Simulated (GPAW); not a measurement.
# Quasiparticle gap of Zn2CdS3 (ordered alloy, started on the zincblende lattice) (P3m1) in GPAW, part 2 of 2

Wanted: ground state, empty states, screening and self-energy for Zn2CdS3 (ordered alloy, started on the zincblende lattice) (P3m1).

GPAW 26.7.0; LDA and many-body steps on it, plane waves. Known limits of the many-body steps: not at the basis limit; no spin-orbit coupling; coarse k mesh.

So far. Step 3 (Ground state): The gap is direct, at Γ.

The structure was built from a prototype and need not be the compound's stable phase.

**4. Bands along the symmetry lines**

Level of this step: DFT, LDA, plane waves, PAW (GPAW).

The cheap functional maps the bands first; the places of the edges decide which points the dearer methods must see.

run.py reads:

```python
import json
import numpy as np
from gpaw.mpi import world
from gpaw import GPAW

path = [[0.000000, 0.000000, 0.000000],
    [0.062500, 0.000000, 0.000000],
    [0.125000, 0.000000, 0.000000],
    [0.187500, 0.000000, 0.000000],
    [0.250000, 0.000000, 0.000000],
    [0.312500, 0.000000, 0.000000],
    [0.375000, 0.000000, 0.000000],
    [0.437500, 0.000000, 0.000000],
    [0.500000, 0.000000, 0.000000],
    [0.479167, 0.041667, 0.000000],
    [0.458333, 0.083333, 0.000000],
    [0.437500, 0.125000, 0.000000],
    [0.416667, 0.166667, 0.000000],
    [0.395833, 0.208333, 0.000000],
    [0.375000, 0.250000, 0.000000],
    [0.354167, 0.291667, 0.000000],
    [0.333333, 0.333333, 0.000000],
    [0.291667, 0.291667, 0.000000],
    [0.250000, 0.250000, 0.000000],
    [0.208333, 0.208333, 0.000000],
    [0.166667, 0.166667, 0.000000],
    [0.125000, 0.125000, 0.000000],
    [0.083333, 0.083333, 0.000000],
    [0.041667, 0.041667, 0.000000],
    [0.000000, 0.000000, 0.000000],
    [0.000000, 0.000000, 0.062500],
    [0.000000, 0.000000, 0.125000],
    [0.000000, 0.000000, 0.187500],
    [0.000000, 0.000000, 0.250000],
    [0.000000, 0.000000, 0.312500],
    [0.000000, 0.000000, 0.375000],
    [0.000000, 0.000000, 0.437500],
    [0.000000, 0.000000, 0.500000],
    [0.062500, 0.000000, 0.500000],
    [0.125000, 0.000000, 0.500000],
    [0.187500, 0.000000, 0.500000],
    [0.250000, 0.000000, 0.500000],
    [0.312500, 0.000000, 0.500000],
    [0.375000, 0.000000, 0.500000],
    [0.437500, 0.000000, 0.500000],
    [0.500000, 0.000000, 0.500000],
    [0.479167, 0.041667, 0.500000],
    [0.458333, 0.083333, 0.500000],
    [0.437500, 0.125000, 0.500000],
    [0.416667, 0.166667, 0.500000],
    [0.395833, 0.208333, 0.500000],
    [0.375000, 0.250000, 0.500000],
    [0.354167, 0.291667, 0.500000],
    [0.333333, 0.333333, 0.500000],
    [0.291667, 0.291667, 0.500000],
    [0.250000, 0.250000, 0.500000],
    [0.208333, 0.208333, 0.500000],
    [0.166667, 0.166667, 0.500000],
    [0.125000, 0.125000, 0.500000],
    [0.083333, 0.083333, 0.500000],
    [0.041667, 0.041667, 0.500000],
    [0.000000, 0.000000, 0.500000],
    [0.500000, 0.000000, 0.500000],
    [0.500000, 0.000000, 0.437500],
    [0.500000, 0.000000, 0.375000],
    [0.500000, 0.000000, 0.312500],
    [0.500000, 0.000000, 0.250000],
    [0.500000, 0.000000, 0.187500],
    [0.500000, 0.000000, 0.125000],
    [0.500000, 0.000000, 0.062500],
    [0.500000, 0.000000, 0.000000],
    [0.333333, 0.333333, 0.500000],
    [0.333333, 0.333333, 0.437500],
    [0.333333, 0.333333, 0.375000],
    [0.333333, 0.333333, 0.312500],
    [0.333333, 0.333333, 0.250000],
    [0.333333, 0.333333, 0.187500],
    [0.333333, 0.333333, 0.125000],
    [0.333333, 0.333333, 0.062500],
    [0.333333, 0.333333, 0.000000]]
calc = GPAW('gs.gpw').fixed_density(kpts=path,
    symmetry='off',
    nbands=37,
    convergence={'bands': 33},
    txt='bands.txt')
res = {}
kpts = calc.get_ibz_k_points()
res['kpts'] = kpts
res['eigenvalues'] = [calc.get_eigenvalues(kpt=k) for k in range(len(kpts))]
res['n_electrons'] = calc.get_number_of_electrons()

if world.rank == 0:
    with open('result.json', 'w') as f:
        json.dump(res, f, default=lambda x: x.tolist())
```

Launch:

```
$ mpirun -n 4 gpaw python run.py
```

Numbers of over 12 decimals in the logs are rounded to 6 here.

Output:

```text
Diagonalizing LCAO Hamiltonian
Converting LCAO to pw mode
convergence criteria:
- Maximum integral of absolute [eigenst]ate change: 4e-08 eV^2 / valence electron
maximum number of iterations: 100

SCF iterations
|iter     |     time |      energy | eigst |  dens |
|iter:   1|  |             | +1.53 |       |
|iter:   2|  |             | +0.72 |       |
|iter:   3|  |             | +0.11 |       |
[...]
|iter:  48|  |             | -6.67 |       |
|iter:  49|  |             | -6.79 |       |
[... further lines of this kind ...]
|iter:  54|  |             | -7.45c|       |
SCF steps: 54
  __  _  _
 | _ |_)|_||  |
 |__||  | ||/\| - 26.7.0

Input parameters:
  mode=PW(ecut=600.0),
  convergence={'bands': 33},
  gpts=array([24, 24, 54]),
  kpts=KPoints(kpts=array([[0.      , 0.      , 0.      ],
         [0.0625  , 0.      , 0.      ],
         [0.125   , 0.      , 0.      ],
         [0.1875  , 0.      , 0.      ],
[...]
[0.479167, 0.041667, 0.      ],
         [0.458333, 0.083333, 0.      ],
[...]
[0.416667, 0.166667, 0.      ],
[...]
[0.5     , 0.      , 0.0625  ],
         [0.5     , 0.      , 0.      ],
[...]
[0.333333, 0.333333, 0.125   ],
         [0.333333, 0.333333, 0.0625  ],
         [0.333333, 0.333333, 0.      ]])),
  maxiter=100,
  nbands=37,
  occupations=Occupations(name='fermi-dirac', width=0.001, fixmagmom=False),
  parallel={},
  symmetry=Symmetry(point_group=False, time_reversal=False),
  xc=XC(name='LDA')
```

It took 4.7 min on 4 MPI ranks of Arm Neoverse V1, shared host; peak memory 1.2 GiB; 19 min of CPU time.

Numbers from this step:

* gap: 1.406 eV
* k of the valence top: 0, 0, 0
* k of the conduction bottom: 0, 0, 0
* least direct gap: 1.406 eV

The gap is 1.406 eV, as in the run before at this level.

The electronic bands at the labelled points (eV, zero at the top of the highest filled band):

| point | band 24 | band 25 | band 26 | band 27 | band 28 | band 29 | band 30 | band 31 |
| --- | --- | --- | --- | --- | --- | --- | --- | --- |
| Γ | -0.79 | -0.25 | 0.00 | 0.00 | 1.41 | 2.75 | 3.35 | 5.74 |
| halfway | -1.94 | -1.20 | -0.73 | -0.59 | 3.07 | 3.84 | 4.45 | 4.95 |
| M | -2.20 | -2.04 | -1.66 | -1.11 | 2.86 | 3.61 | 3.78 | 4.12 |
| halfway | -2.49 | -2.29 | -1.70 | -1.38 | 3.33 | 4.24 | 4.55 | 4.65 |
| K | -3.11 | -1.83 | -1.81 | -1.66 | 3.94 | 3.95 | 4.05 | 5.90 |
| halfway | -1.92 | -1.74 | -1.34 | -0.53 | 3.52 | 4.71 | 4.75 | 5.12 |
| Γ | -0.79 | -0.25 | 0.00 | 0.00 | 1.41 | 2.75 | 3.35 | 5.74 |
| halfway | -0.70 | -0.70 | -0.04 | -0.04 | 1.91 | 2.74 | 3.26 | 5.53 |
| A | -0.62 | -0.62 | -0.10 | -0.10 | 2.45 | 2.69 | 3.08 | 5.34 |
| halfway | -1.51 | -1.40 | -1.21 | -0.47 | 3.09 | 3.83 | 4.01 | 4.60 |
| L | -2.42 | -2.00 | -1.14 | -0.90 | 2.81 | 3.30 | 3.85 | 4.61 |
| halfway | -2.58 | -2.39 | -1.77 | -1.39 | 3.74 | 4.38 | 4.44 | 5.02 |
| H | -2.65 | -2.22 | -2.17 | -2.10 | 4.74 | 4.87 | 5.08 | 5.29 |
| halfway | -1.61 | -1.51 | -1.28 | -1.05 | 3.41 | 4.21 | 4.81 | 5.00 |
| A | -0.62 | -0.62 | -0.10 | -0.10 | 2.45 | 2.69 | 3.08 | 5.34 |
| jump to L | -2.42 | -2.00 | -1.14 | -0.90 | 2.81 | 3.30 | 3.85 | 4.61 |
| halfway | -2.51 | -1.83 | -1.46 | -0.99 | 3.01 | 3.26 | 3.75 | 4.26 |
| M | -2.20 | -2.04 | -1.66 | -1.11 | 2.86 | 3.61 | 3.78 | 4.12 |
| jump to H | -2.65 | -2.22 | -2.17 | -2.10 | 4.74 | 4.87 | 5.08 | 5.29 |
| halfway | -2.93 | -2.00 | -1.95 | -1.86 | 4.25 | 4.28 | 4.38 | 5.74 |
| K | -3.11 | -1.83 | -1.81 | -1.66 | 3.94 | 3.95 | 4.05 | 5.90 |

**5. Empty states on the mesh, 3×3×2 mesh, 416 bands**

The sums over transitions need many empty states on a uniform mesh; this step solves for them.

run.py reads:

```python
import json
import numpy as np
from gpaw.mpi import world
from gpaw import GPAW

calc = GPAW('gs.gpw').fixed_density(kpts={'size': (3, 3, 2), 'gamma': True},
    parallel={'domain': 1, 'band': 1},
    txt='nscf.txt')
calc.diagonalize_full_hamiltonian(nbands=416)
calc.write('full.gpw', mode='all')
res = {}
kpts = calc.get_ibz_k_points()
res['kpts'] = kpts
res['eigenvalues'] = [calc.get_eigenvalues(kpt=k) for k in range(len(kpts))]
res['n_electrons'] = calc.get_number_of_electrons()

if world.rank == 0:
    with open('result.json', 'w') as f:
        json.dump(res, f, default=lambda x: x.tolist())
```

Launch:

```
$ mpirun -n 4 gpaw python run.py
```

Output:

```text
Diagonalizing LCAO Hamiltonian
Converting LCAO to pw mode
convergence criteria:
- Maximum integral of absolute [eigenst]ate change: 4e-08 eV^2 / valence electron
maximum number of iterations: 100

SCF iterations
|iter     |     time |      energy | eigst |  dens |
|iter:   1|  |             | +1.43 |       |
|iter:   2|  |             | +0.72 |       |
|iter:   3|  |             | +0.13 |       |
[...]
|iter:  48|  |             | -5.05 |       |
|iter:  49|  |             | -5.10 |       |
[... further lines of this kind ...]
|iter:  81|  |             | -7.56c|       |
SCF steps: 81
  __  _  _
 | _ |_)|_||  |
 |__||  | ||/\| - 26.7.0

Input parameters:
  mode=PW(ecut=600.0),
  convergence={'density': 1e-06, 'bands': -3},
  gpts=array([24, 24, 54]),
  kpts=MonkhorstPack(size=(3, 3, 2), gamma=True),
  maxiter=100,
  nbands=36,
  occupations=Occupations(name='fermi-dirac', width=0.001, fixmagmom=False),
  parallel={'domain': 1, 'band': 1},
  xc=XC(name='LDA')
Matrix size: 4063x4063
# Writing to full.gpw (mode='all')
  [... matrices ...]

timing:  # [seconds]
  Total: 133.427  # ━━━━━━━━━━━━━━━━━━━━━━━━━━━━━━━━━━━━━━━━━━━━━━━━━━━━━━━━━
```

Wall time 2.8 min (4 MPI ranks); peak memory 5.4 GiB.

Numbers from this step:

| Quantity | Value |
| --- | --- |
| gap | 1.406 eV |
| k of the valence top | 0, 0, 0 |
| k of the conduction bottom | 0, 0, 0 |
| least direct gap | 1.406 eV |
| k points computed | 6 |
| lowest point of the top converged band, above the valence top | 115.0470 eV |

On this mesh the gap is 1.406 eV.

**6. Screening and self-energy, 3×3×2 mesh, 189 bands, screening to 78 eV**

G0W0 replaces the xc potential by the self-energy, built once from these orbitals. Only a window of levels is corrected, while the sums run over the empty bands that the input names.

This step: G0W0 on LDA, plane waves, PAW.

run.py reads:

```python
import json
import numpy as np
from gpaw.mpi import world
from gpaw.response.g0w0 import G0W0

gw = G0W0('full.gpw',
    filename='gw',
    kpts=[0],
    bands=(25, 29),
    ecut=78,
    nbands=189,
    integrate_gamma='WS',
    ppa=True)
gw.calculate()
res = {mode: {k: v for k, v in r.items() if k != 'sigma_eskwn'}
       for mode, r in gw.all_results.items()}

if world.rank == 0:
    with open('result.json', 'w') as f:
        json.dump(res, f, default=lambda x: x.tolist())
```

Launch:

```
$ mpirun -n 4 gpaw python run.py
```

Output:

```text
Using integrator: PointIntegrator
FrequencyGridDescriptor(from 0.000+0.000j to 0.000+27.211j eV, 2 points)
Nonperiodic BCs:  [False False False]
Using integrator: PointIntegrator
FrequencyGridDescriptor(from 0.000+0.000j to 0.000+27.211j eV, 2 points)
Nonperiodic BCs:  [False False False]
  ___  _ _ _
 |   || | | |
 | | || | | |
 |__ ||_____|
 |___|

BZ k-points: Symmetries present (total): 6

  [... matrices ...]
18 k-points: 3 x 3 x 2 Monkhorst-Pack grid + [0.000000,0.000000,1/4]
6 k-points in the irreducible part of the Brillouin zone
       k-points in crystal coordinates                weights
   0:     0.00000000    0.00000000    0.00000000          1/18
   1:     0.00000000    0.00000000    0.50000000          1/18
   2:     0.33333333    0.00000000    0.00000000          6/18
   3:     0.33333333    0.00000000    0.50000000          6/18
   4:     0.33333333    0.33333333    0.00000000          2/18
   5:     0.33333333    0.33333333    0.50000000          2/18

Distributing spins, k-points and bands (1 x 1 x 4) over 4 processes
Number of blocks: 1

Quasi particle states:
k-points (IBZ indices): [0]
Band range: (25, 29)
  [... matrices ...]
Computational parameters:
Plane wave cut-off: 78 eV
Number of bands: 189
Coulomb cutoff: None
Broadening: 0.1 eV

fxc modes: GW
Kernel: RPA
Using Godby-Needs plasmon-pole approximation:
  Fitting energy: i*E0, E0 = 1.000 Hartree
Summing all q:

Calculating screened Coulomb potential
No Coulomb truncation
FrequencyGridDescriptor(from 0.000+0.000j to 0.000+27.211j eV, 2 points)
Removing empty qpoint cache files...

Calculating chi0 body with:
    Ground state adapter containing:
    Number of spins: 1
    Number of kpoints: 18
    Number of irreducible kpoints: 6
    Number of completely occupied states: 27
    Number of partially occupied states: 27
    Occupied states memory: 12.814453125 M / cpu

    Linear response parametrization:
    q_c: [0.0, 0.0, 0.0]
    Number of frequency points: 2
    Planewave cutoff: 78.0
    Number of bands: 189
    Number of planewaves: 187
    Broadening (eta): 1e-06
    comm.size: 4
    kncomm.size: 4
    blockcomm.size: 1

    Memory estimate of potentially large arrays:
        chi0_wGG: 1.067169 M / cpu
Integrating chi0 body.

Symmetries of q_c:
    Direct symmetries (Uq -> q): 6
    Indirect symmetries (TUq -> q): 6
In total 12 allowed symmetries.

  [... matrices ...]
6 groups of equivalent kpoints. 66.666667% reduction.

Integral kind: response function
Integrating chi0 head and wings.

Symmetries of q_c:
    Direct symmetries (Uq -> q): 6
    Indirect symmetries (TUq -> q): 6
In total 12 allowed symmetries.

  [... matrices ...]
6 groups of equivalent kpoints. 66.666667% reduction.

Integral kind: response function wings

Calculating chi0 body with:
    Ground state adapter containing:
    Number of spins: 1
    Number of kpoints: 18
    Number of irreducible kpoints: 6
    Number of completely occupied states: 27
    Number of partially occupied states: 27
    Occupied states memory: 12.814453125 M / cpu

[... the further q-points ...]

Results:
f:      Occupation numbers
eps:     KS-eigenvalues [eV]
vxc:     KS vxc [eV]
exx:     Exact exchange [eV]
sigma:   Self-energies [eV]
dsigma:  Self-energy derivatives
Z:       Renormalization factors
qp:      QP-energies [eV]

k-point 0 (0): (0.000, 0.000, 0.000)                GW
band       f     eps     vxc     exx   sigma  dsigma       Z      qp
                                                                   GW
  25   1.000   4.268 -19.242 -22.261   2.569  -0.272   0.786   3.915
  26   1.000   4.268 -19.242 -22.261   2.569  -0.272   0.786   3.915
  27   0.000   5.674 -13.849  -9.120  -3.633  -0.232   0.811   6.563
  28   0.000   7.013 -13.725  -8.526  -3.929  -0.235   0.810   8.042
```

Run time: 56 s. Hardware: 4 MPI ranks; peak memory 2 GiB.

This step gave:

- G0W0 gap on the points computed: 2.649 eV
- least direct G0W0 gap on the computed points: 2.649 eV
- Z at the valence top: 0.7861
- Z at the conduction bottom: 0.8114
- starting gap on the mesh: 1.406 eV
- k of the valence top: 0, 0, 0
- k of the conduction bottom: 0, 0, 0

The gap on the mesh goes from 1.41 eV to 2.65 eV, a correction of +1.24 eV.

Limits: finite bands, cutoff and mesh; no spin-orbit coupling; coarse k mesh. v1 is the top filled band, c1 the lowest empty one. Levels before and after the correction, in eV, zero at the valence-band top of each column:

|  | conduction bottom | valence top |
| --- | --- | --- |
| Kohn-Sham | 1.41 | 0.00 |
| G0W0 | 2.65 | 0.00 |

|  | level | energy (eV) |
| --- | --- | --- |
| Kohn-Sham | Γ v2-v1 | 0.000 |
| Kohn-Sham | Γ c1 | 1.406 |
| Kohn-Sham | Γ c2 | 2.746 |
| G0W0 | Γ v2-v1 | 0.000 |
| G0W0 | Γ c1 | 2.649 |
| G0W0 | Γ c2 | 4.127 |

**7. Where the time went**

Times are wall times on 4 MPI ranks of Arm Neoverse V1, shared host, good to a factor of about two.

| step | time | share | memory (GiB) |
| --- | --- | --- | --- |
| relaxation | 5.3 min | 33 % | 1.4 |
| ground state | 2.4 min | 15 % | 0.9 |
| bands along the symmetry lines | 4.7 min | 29 % | 1.2 |
| empty states on the mesh | 2.8 min | 18 % | 5.4 |
| screening and self-energy | 56 s | 6 % | 2.0 |

**8. What came out**

- LDA gap: 1.41 eV, direct
- G0W0 gap on the mesh: 2.65 eV
- GW settings: 3×3×2 mesh, 189 bands, screening to 78 eV, Godby-Needs plasmon pole
- known limits: not at the basis limit; no spin-orbit coupling; coarse k mesh

In words: G0W0 moves the gap on the mesh from 1.41 eV to 2.65 eV (+1.24 eV), with Z of 0.79 and 0.81 at the edges. Only 1 of the mesh's irreducible points was corrected, so a valley elsewhere could overtake. Bands and cutoff are finite, so the gap is not at the basis limit. The miss can reach some tenths of an eV and take either sign; the mesh is an error of its own. These stock PAW sets were not made for GW. In the G0W0 run levels were corrected at 1 k point alone, so a gap called «on the mesh» is the least over those, and an edge elsewhere would be missed. The 3×3×2 mesh is coarse for this cell, which bears on the long-range parts of exchange and screening. The many-body steps are scalar-relativistic: spin-orbit coupling is not in them.

[Paths, hosts, dates, memory and timing lines, banners, echoed tables and standing remarks are left out of the program output.]

[Logs are printed without paths, hosts, clocks, repeated set-up lines and the standing remarks that a program may print on its own settings, such as how far it seeks lower states.]

[Runs of the session that timed out or met a known fault of the program may be left out.]

[Hosts, paths, dates, database ids (printed as entryN), source tags and the programs' standing remarks are cut or masked in the printed files.]
